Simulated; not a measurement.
# Photoemission of amorphous In2O3, part 3 of 7

How wide do site differences make the core lines of amorphous In2O3? Spin–orbit coupling is left out of the bands throughout.

DFT, LDA, plane-wave PAW, scalar-relativistic; PAW set soft_1.

So far. Step 3 (Dynamics at 3000 K): Beyond half the shortest lattice vector, 3.8 Å, g(r) counts periodic images.

## Step 4: Dynamics at 1650 K

A short run with the thermostat set to 1650 K, starting from rest and too brief to equilibrate, lets it settle further; the cutoff and mesh are cut down, since only a plausible structure is wanted.

input.yaml reads:

```yaml
crystal:
  lattice:
    - [7.5607904869, 0.0, 0.0]
    - [0.0, 7.5607904869, 0.0]
    - [0.0, 0.0, 7.5607904869]
  atoms:
    - { symbol: In, position: [0.7880350786, 0.937503879, 0.4922606468] }
    - { symbol: In, position: [0.5016185912, 0.287012594, 0.4151255942] }
    - { symbol: In, position: [0.4204728061, 1.0079150306, 0.7206119848] }
    - { symbol: In, position: [0.8798116276, 0.396894913, 0.2920392489] }
    - { symbol: In, position: [1.1242300827, 1.0789313485, 0.3135398991] }
    - { symbol: In, position: [0.0950689002, 0.4756787738, 0.6770965782] }
    - { symbol: In, position: [0.5319217137, 0.6970154926, 0.0744339522] }
    - { symbol: In, position: [1.0084865179, 0.7297779801, 0.9733814041] }
    - { symbol: In, position: [0.3396967202, 0.7115001644, 0.4368240795] }
    - { symbol: In, position: [0.6542279366, 0.514899224, 0.7197191158] }
    - { symbol: In, position: [0.1255281777, 0.1063323041, 0.8017421898] }
    - { symbol: In, position: [0.7178883198, 0.1970027921, -0.0067283618] }
    - { symbol: O, position: [0.6292987288, 0.5340426281, 0.3348181611] }
    - { symbol: O, position: [0.8444215906, 0.2267874276, 0.7456326337] }
    - { symbol: O, position: [0.1683320771, 0.3914620581, 0.3422494252] }
    - { symbol: O, position: [0.5223522624, 0.9858503468, 0.477937877] }
    - { symbol: O, position: [0.1060926882, 0.4054175043, -0.0719275403] }
    - { symbol: O, position: [0.2820083847, 0.7301825084, 0.1503837783] }
    - { symbol: O, position: [0.5203257945, 0.2562222712, 0.6913424897] }
    - { symbol: O, position: [0.8665817227, -0.2637804952, 0.7044497199] }
    - { symbol: O, position: [0.842351422, 0.3844018175, 0.5630186753] }
    - { symbol: O, position: [0.8037456824, 0.6647760357, 0.0944047155] }
    - { symbol: O, position: [0.3571795374, 0.6228189549, -0.3326571832] }
    - { symbol: O, position: [0.5120244316, 0.9450268895, 0.0068176993] }
    - { symbol: O, position: [0.2768260791, 0.2106002194, 0.6051680876] }
    - { symbol: O, position: [0.6123492365, 0.449777345, -0.0355163105] }
    - { symbol: O, position: [1.0492703859, 0.0501355814, 0.0565993814] }
    - { symbol: O, position: [0.1678804375, 0.852911658, 0.730270388] }
    - { symbol: O, position: [0.0342907753, 0.8215929079, 0.4246171644] }
    - { symbol: O, position: [0.7398698397, 1.164119588, 0.2872533733] }
kpoints:
  mp_grid: { grid: [1, 1, 1] }
scf:
  occupations: { method: fermi_dirac, width: 0.1 }
  n_extra_bands: 21
hamiltonian:
  xc: lda
  pseudopotentials: { kind: paw, paw: { folder: soft_1 }, xc_functional: pbe }
output:
  forces: true
basis:
  ecutwfc: 320
md:
  timestep: 1.5
  n_steps: 396
  ensemble: nvt_langevin
  temperature: 1650
  seed: 0
```

Command:

```bash
dft run input.yaml --threads 8 --pin off --max-ram 23552MiB --backend cpu --events-out ev --progress --plain --runs-dir out
```

Numbers of over 12 decimals in the logs are rounded to 6 here.

The log of the run:

```text
[...]
Crystal: 30 atoms, lattice volume = 432.217 Å³
Basis set: ecut = 320 eV, 5575 PW (Γ)
Bands: 153, of which v1, the nominal top of the filled ones, is band 132 counted from 1 (131 counted from 0)
Symmetry: 1 space group operations
k-points: 1
[...]
SCF iter   1: F=—  HF=-75459.609165 eV  |F-HF|=—  |Δ(HF+E_count)|=         —  Δρ=7.27e-2  dr2=1.98e1  ethr=3.10e-3  ⟨swp⟩=6.0  Hψ=543  notcnv=0
[...]
SCF iter  20: F=-75454.525685 eV  HF=-75454.525685 eV  |F-HF|=1.03e-8  |Δ(HF+E_count)|=  1.46e-10  Δρ=1.77e-6  dr2=1.65e-8  ethr=1.14e-11  ⟨swp⟩=3.0  Hψ=422  notcnv=0
SCF 1 converged in 20 iterations: F = -75454.525685 eV  dr2 = 1.65e-8
[...]
md step     0: t =     0.00 fs  T =     0.0 K  F+E_penalty+E_count = -75454.52568493 eV  E_kin = 0.000000 eV  (20 SCF iters)
[...]
SCF iter  13: F=-75454.610584 eV  HF=-75454.610584 eV  |F-HF|=1.55e-8  |Δ(HF+E_count)|=   5.44e-9  Δρ=2.05e-6  dr2=1.82e-8  ethr=1.14e-11  ⟨swp⟩=4.0  Hψ=449  notcnv=0
SCF 2 converged in 13 iterations: F = -75454.610584 eV  dr2 = 1.82e-8
md step     1: t =     1.50 fs  T =    72.5 K  F+E_penalty+E_count = -75454.61058367 eV  E_kin = 0.281019 eV  (13 SCF iters)
[...]
SCF iter  15: F=-75454.846547 eV  HF=-75454.846547 eV  |F-HF|=9.98e-9  |Δ(HF+E_count)|=   4.31e-9  Δρ=1.82e-6  dr2=1.29e-8  ethr=1.14e-11  ⟨swp⟩=3.0  Hψ=420  notcnv=0
SCF 3 converged in 15 iterations: F = -75454.846547 eV  dr2 = 1.29e-8
md step     2: t =     3.00 fs  T =   179.8 K  F+E_penalty+E_count = -75454.84654740 eV  E_kin = 0.697140 eV  (15 SCF iters)
[... from here on, the SCF cycles and remarks between the steps are left out ...]
md step     3: t =     4.50 fs  T =   331.2 K  F+E_penalty+E_count = -75455.22468859 eV  E_kin = 1.284141 eV  (15 SCF iters)
md step     4: t =     6.00 fs  T =   518.2 K  F+E_penalty+E_count = -75455.74543455 eV  E_kin = 2.009638 eV  (15 SCF iters)
md step     5: t =     7.50 fs  T =   681.6 K  F+E_penalty+E_count = -75456.35675662 eV  E_kin = 2.643161 eV  (12 SCF iters)
md step     6: t =     9.00 fs  T =   810.3 K  F+E_penalty+E_count = -75456.98133560 eV  E_kin = 3.142087 eV  (12 SCF iters)
md step     7: t =    10.50 fs  T =   929.4 K  F+E_penalty+E_count = -75457.58127007 eV  E_kin = 3.603905 eV  (11 SCF iters)
md step     8: t =    12.00 fs  T =  1101.7 K  F+E_penalty+E_count = -75458.16387620 eV  E_kin = 4.272256 eV  (12 SCF iters)
md step     9: t =    13.50 fs  T =  1254.0 K  F+E_penalty+E_count = -75458.72049038 eV  E_kin = 4.862569 eV  (12 SCF iters)
md step    10: t =    15.00 fs  T =  1418.6 K  F+E_penalty+E_count = -75459.22028937 eV  E_kin = 5.500995 eV  (14 SCF iters)
md step    11: t =    16.50 fs  T =  1633.0 K  F+E_penalty+E_count = -75459.65133862 eV  E_kin = 6.332551 eV  (11 SCF iters)
md step    12: t =    18.00 fs  T =  1782.0 K  F+E_penalty+E_count = -75460.00203362 eV  E_kin = 6.910083 eV  (11 SCF iters)
md step    13: t =    19.50 fs  T =  1873.6 K  F+E_penalty+E_count = -75460.26135172 eV  E_kin = 7.265485 eV  (11 SCF iters)
md step    14: t =    21.00 fs  T =  1828.5 K  F+E_penalty+E_count = -75460.42121957 eV  E_kin = 7.090490 eV  (9 SCF iters)
md step    15: t =    22.50 fs  T =  1940.2 K  F+E_penalty+E_count = -75460.47176599 eV  E_kin = 7.523848 eV  (9 SCF iters)
md step    16: t =    24.00 fs  T =  1975.2 K  F+E_penalty+E_count = -75460.42675990 eV  E_kin = 7.659610 eV  (10 SCF iters)
md step    17: t =    25.50 fs  T =  1980.1 K  F+E_penalty+E_count = -75460.31688663 eV  E_kin = 7.678327 eV  (9 SCF iters)
md step    18: t =    27.00 fs  T =  1885.3 K  F+E_penalty+E_count = -75460.17572531 eV  E_kin = 7.310916 eV  (9 SCF iters)
md step    19: t =    28.50 fs  T =  1878.4 K  F+E_penalty+E_count = -75460.03918295 eV  E_kin = 7.283886 eV  (10 SCF iters)
md step    20: t =    30.00 fs  T =  1823.3 K  F+E_penalty+E_count = -75459.92448056 eV  E_kin = 7.070481 eV  (12 SCF iters)
md step    21: t =    31.50 fs  T =  1813.5 K  F+E_penalty+E_count = -75459.85587086 eV  E_kin = 7.032487 eV  (9 SCF iters)
md step    22: t =    33.00 fs  T =  1744.8 K  F+E_penalty+E_count = -75459.85063098 eV  E_kin = 6.765881 eV  (10 SCF iters)
md step    23: t =    34.50 fs  T =  1867.4 K  F+E_penalty+E_count = -75459.90082988 eV  E_kin = 7.241406 eV  (10 SCF iters)
md step    24: t =    36.00 fs  T =  1883.9 K  F+E_penalty+E_count = -75459.99119679 eV  E_kin = 7.305550 eV  (9 SCF iters)
md step    25: t =    37.50 fs  T =  1904.4 K  F+E_penalty+E_count = -75460.11875742 eV  E_kin = 7.384804 eV  (10 SCF iters)
md step    26: t =    39.00 fs  T =  1986.3 K  F+E_penalty+E_count = -75460.28426709 eV  E_kin = 7.702629 eV  (10 SCF iters)
md step    27: t =    40.50 fs  T =  1968.7 K  F+E_penalty+E_count = -75460.47885133 eV  E_kin = 7.634214 eV  (8 SCF iters)
md step    28: t =    42.00 fs  T =  2093.5 K  F+E_penalty+E_count = -75460.68811377 eV  E_kin = 8.118214 eV  (9 SCF iters)
md step    29: t =    43.50 fs  T =  2059.6 K  F+E_penalty+E_count = -75460.89770488 eV  E_kin = 7.986581 eV  (9 SCF iters)
md step    30: t =    45.00 fs  T =  2041.8 K  F+E_penalty+E_count = -75461.11519876 eV  E_kin = 7.917843 eV  (13 SCF iters)
md step    31: t =    46.50 fs  T =  1912.1 K  F+E_penalty+E_count = -75461.32410981 eV  E_kin = 7.414773 eV  (8 SCF iters)
md step    32: t =    48.00 fs  T =  1895.6 K  F+E_penalty+E_count = -75461.48927120 eV  E_kin = 7.350858 eV  (9 SCF iters)
md step    33: t =    49.50 fs  T =  1949.0 K  F+E_penalty+E_count = -75461.59873895 eV  E_kin = 7.557862 eV  (9 SCF iters)
md step    34: t =    51.00 fs  T =  1886.2 K  F+E_penalty+E_count = -75461.66253651 eV  E_kin = 7.314329 eV  (9 SCF iters)
md step    35: t =    52.50 fs  T =  1868.2 K  F+E_penalty+E_count = -75461.66771074 eV  E_kin = 7.244647 eV  (8 SCF iters)
md step    36: t =    54.00 fs  T =  1799.0 K  F+E_penalty+E_count = -75461.62993207 eV  E_kin = 6.976343 eV  (9 SCF iters)
md step    37: t =    55.50 fs  T =  1790.8 K  F+E_penalty+E_count = -75461.57503388 eV  E_kin = 6.944306 eV  (8 SCF iters)
md step    38: t =    57.00 fs  T =  1690.3 K  F+E_penalty+E_count = -75461.51003875 eV  E_kin = 6.554624 eV  (9 SCF iters)
md step    39: t =    58.50 fs  T =  1602.3 K  F+E_penalty+E_count = -75461.44523001 eV  E_kin = 6.213257 eV  (11 SCF iters)
[...]
md step    44: t =    66.00 fs  T =  1623.6 K  F+E_penalty+E_count = -75461.22739966 eV  E_kin = 6.295938 eV  (10 SCF iters)
md step    45: t =    67.50 fs  T =  1581.7 K  F+E_penalty+E_count = -75461.17472130 eV  E_kin = 6.133453 eV  (9 SCF iters)
md step    46: t =    69.00 fs  T =  1547.0 K  F+E_penalty+E_count = -75461.11618922 eV  E_kin = 5.999143 eV  (11 SCF iters)
md step    47: t =    70.50 fs  T =  1548.0 K  F+E_penalty+E_count = -75461.05697511 eV  E_kin = 6.002976 eV  (10 SCF iters)
md step    48: t =    72.00 fs  T =  1483.7 K  F+E_penalty+E_count = -75461.01113514 eV  E_kin = 5.753541 eV  (10 SCF iters)
md step    49: t =    73.50 fs  T =  1459.6 K  F+E_penalty+E_count = -75460.97724335 eV  E_kin = 5.660071 eV  (11 SCF iters)
md step    50: t =    75.00 fs  T =  1466.9 K  F+E_penalty+E_count = -75460.95717907 eV  E_kin = 5.688396 eV  (14 SCF iters)
md step    51: t =    76.50 fs  T =  1562.5 K  F+E_penalty+E_count = -75460.95094375 eV  E_kin = 6.058917 eV  (12 SCF iters)
md step    52: t =    78.00 fs  T =  1587.9 K  F+E_penalty+E_count = -75460.95847100 eV  E_kin = 6.157744 eV  (11 SCF iters)
md step    53: t =    79.50 fs  T =  1561.9 K  F+E_penalty+E_count = -75460.99396520 eV  E_kin = 6.056860 eV  (9 SCF iters)
md step    54: t =    81.00 fs  T =  1604.1 K  F+E_penalty+E_count = -75461.06006774 eV  E_kin = 6.220310 eV  (10 SCF iters)
SCF iter   1: F=—  HF=-75461.146710 eV  |F-HF|=—  |Δ(HF+E_count)|=         —  Δρ=6.17e-4  dr2=1.71e-3  ethr=1.12e-5  ⟨swp⟩=2.0  Hψ=324  notcnv=0  defer=13
[...]
SCF iter  10: F=-75461.146560 eV  HF=-75461.146560 eV  |F-HF|=1.01e-8  |Δ(HF+E_count)|=   2.24e-9  Δρ=1.48e-6  dr2=1.14e-8  ethr=1.14e-11  ⟨swp⟩=3.0  Hψ=413  notcnv=0
SCF 56 converged in 10 iterations: F = -75461.146560 eV  dr2 = 1.14e-8
md step    55: t =    82.50 fs  T =  1606.9 K  F+E_penalty+E_count = -75461.14656047 eV  E_kin = 6.231248 eV  (10 SCF iters)
SCF iter   1: F=—  HF=-75461.242041 eV  |F-HF|=—  |Δ(HF+E_count)|=         —  Δρ=5.89e-4  dr2=1.12e-3  ethr=6.49e-6  ⟨swp⟩=5.0  Hψ=468  notcnv=0  defer=13
[...]
SCF iter   7: F=—  HF=-75461.241907 eV  |F-HF|=—  |Δ(HF+E_count)|=   5.86e-8  Δρ=6.0
```

Wall time 3.4 min (8 threads of INTEL XEON PLATINUM 8581C at 2.10GHz (Emerald Rapids), shared host); peak memory 0.5 GiB; 20 min of CPU time.

Rows from the run:

```csv
time (fs),T (K),potential (meV/atom)
0.0,0,0.0
39.0,1986,-192.0
79.5,1562,-215.6
118.5,1786,-181.2
159.0,2258,-290.0
198.0,1759,-283.0
237.0,1732,-268.5
277.5,1819,-273.3
316.5,2551,-299.0
357.0,2120,-282.6
396.0,1706,-228.3
435.0,1878,-282.3
475.5,1867,-353.7
514.5,1637,-305.0
555.0,1237,-290.0
594.0,1474,-327.8
```

Mean square displacement at the end: In 1.2 Å², O 1.3 Å².

Positions (Å) and forces (eV/Å) at 594.0 fs:

```xyz
30
Lattice="7.561 0.000 0.000 0.000 7.561 0.000 0.000 0.000 7.561" Properties=species:S:1:pos:R:3:forces:R:3 pbc="T T T"
In    6.638    7.321    4.367    0.298    0.199   -0.110
In    4.098    2.104    3.286    0.151    1.841   -0.432
In    2.978    7.780    5.222   -1.752   -2.033   -1.513
In    6.073    4.666    2.121   -0.272   -1.444   -2.759
In    7.944    9.347    2.285   -0.762   -0.843    1.046
In    1.455    3.953    4.227    1.035    1.287   -3.529
In    3.902    5.290   -0.877   -0.809    0.132   -0.262
In    8.323    6.786    7.682    1.568   -0.720    1.215
In    3.289    6.108    2.698   -1.071    0.254    0.196
In    6.481    4.554    5.970    1.113   -0.748   -1.583
In    1.596    2.239    6.739    0.593    0.047   -0.795
In    5.428    0.793   -0.098    2.212    0.626    1.668
O     3.545    4.007    2.662    0.303    0.847    0.570
O     7.286    1.800    4.524   -1.705    0.780    1.001
O     0.500    3.855    2.221    0.349   -0.450    1.045
O     4.412    7.705    3.644    0.787   -1.424    0.207
O     1.003    4.167   -1.427   -0.830   -0.260    1.684
O     2.929    5.897    0.723   -1.713    0.996   -0.968
O     5.973    2.177    5.348    1.261    0.428   -1.121
O     5.456   -0.826    6.080    0.011   -0.534    0.359
O     6.464    5.298    3.935    0.484    0.122    2.475
O     6.689    6.808    1.287   -1.595   -0.902    0.350
O     2.805    5.695   -2.807    0.582   -0.750    1.121
O     3.505    8.551   -0.565   -1.597    1.234    0.462
O     2.464    2.116    4.459   -1.007    0.770    1.595
O     5.411    4.112   -0.001   -0.571    0.242    0.777
O     7.856    1.312    0.330   -0.630    0.334   -0.252
O     0.770    7.450    5.772    0.936   -0.365    0.080
O     1.545    7.531    2.860   -0.270    0.592   -0.485
O     5.532    9.784    2.014    2.902   -0.260   -2.043
```

The pair distribution g(r) has structure finer than the step of the table below, so its rows give means over 0.2 Å, whole bins alone (the curve runs from 0.0331 to 5.26 Å). Peaks (Å: height): O–O 2.75: 2.71, 3.01: 2.97, 3.34: 1.98, 3.61: 1.23, 4.07: 1.19, 4.27: 0.837, 4.80: 1.06; O–In 2.02: 5.10, 2.41: 2.06, 4.53: 1.49; In–In 3.01: 2.19, 3.21: 2.45, 3.34: 2.43, 3.47: 2.09, 3.67: 2.34, 4.20: 2.45, 4.80: 1.61.

From the last frames. Pair distribution g(r) against r; means over each step:

```csv
r (Å),O–O,O–In,In–In
1.2,0,0,0
1.4,0.277,0,0
1.6,0.200,0,0
1.8,0,0.335,0
2.0,0,3.73,0
2.2,0,3.38,0
2.4,0.0375,1.58,0
2.6,0.596,0.788,0.0494
2.8,1.83,0.666,0.506
3.0,2.45,0.484,1.22
3.2,1.62,0.410,1.77
3.4,1.71,0.481,1.82
3.6,1.09,0.745,1.80
3.8,0.610,0.781,1.61
4.0,1.02,1.03,0.882
4.2,0.682,1.12,1.63
4.4,0.582,1.24,0.435
4.6,0.724,1.19,0.721
4.8,0.913,1.06,0.947
5.0,0.690,1.11,0.801
```

Beyond half the shortest lattice vector, 3.8 Å, g(r) counts periodic images.

Numbers from this step:

```yaml
free_energy: -75464.3586 eV
energy_at_zero_smearing: -75464.3584 eV
fermi_energy: 8.678 eV
gap_by_band_count: 1.930 eV
```

(Continued in part 4 of 7.)

[Logs are printed without paths, hosts, clocks, repeated set-up lines and the standing remarks that a program may print on its own settings, such as how far it seeks lower states.]

[Hosts, paths, dates, database ids (printed as entryN), source tags and the programs' standing remarks are cut or masked in the printed files.]

[Maps of the electrostatic potential energy from the program leave out the sawtooth potential of an applied field or a dipole correction, so their vacuum need not be flat; work functions include it.]
